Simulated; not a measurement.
Two G0W0 runs on MoSSe/MoSSe (bilayer of trigonal-prismatic sheets).

The cell holds 6 atoms: 2 Mo, 2 S and 2 Se. Cell: a = 3.217 Å, b = 3.217 Å, c = 41.900 Å, α = 90.0°, β = 90.0°, γ = 120.0°. Regions: layer 1 (MoSSe), 3 atoms (1 Mo, 1 S and 1 Se); layer 2 (MoSSe), 3 atoms (1 Mo, 1 S and 1 Se). Vacuum lies along c.

```xyz
6
Lattice="3.2168 0.0000 0.0000 -1.6084 2.7858 0.0000 0.0000 0.0000 41.9000" Properties=species:S:1:pos:R:3
Mo    0.0000    1.8572   17.9961
S     1.6084    0.9286   19.5255
Se    1.6084    0.9286   16.2868
Mo    1.6084    0.9286   23.9050
S     0.0000    0.0000   22.3744
Se    0.0000    0.0000   25.6132
```

The structure was relaxed with PBE-D3(BJ). The runs that relaxed it are not among those shown.

The first (start PBE, 6×6×1 mesh, 553 empty bands, screening to 75 eV, PAW set soft_1 files; 4 threads of Intel Xeon Platinum 8375C at 2.90GHz (Ice Lake), shared host) gave, on its mesh: starting gap 0.83 eV, G0W0 gap 1.29 eV, mean of 1 + 4πα/V (set by the cell height) 4.16, 9.6 min.

The second gave: starting gap 0.83 eV, G0W0 gap 1.22 eV, mean of 1 + 4πα/V (set by the cell height) 4.19, 1.9 min.

Question: What was changed in the input? Choose among start, files, mesh, bands and cutoff, frequency model or another key.

Changed: empty bands from 553 to 223 and screening cutoff (eV) from 75.0 to 41. The starting gap stayed, which rules out the functional and points to the GW step. Other changes could give like numbers; this is the one that was made.

Limits: not at the basis limit; coarse mesh for a sheet; no spin-orbit coupling.

[Paths, hosts, dates, memory and timing lines, banners, echoed tables and standing remarks are left out of the program output.]

[Logs are printed without paths, hosts, clocks, repeated set-up lines and the standing remarks that a program may print on its own settings, such as how far it seeks lower states.]

[Runs of the session that timed out or met a known fault of the program may be left out.]

[Cells called generated may have been cut or substituted from an entry of the Crystallography Open Database or the Materials Project.]

[Hosts, paths, dates, database ids (printed as entryN), source tags and the programs' standing remarks are cut or masked in the printed files.]
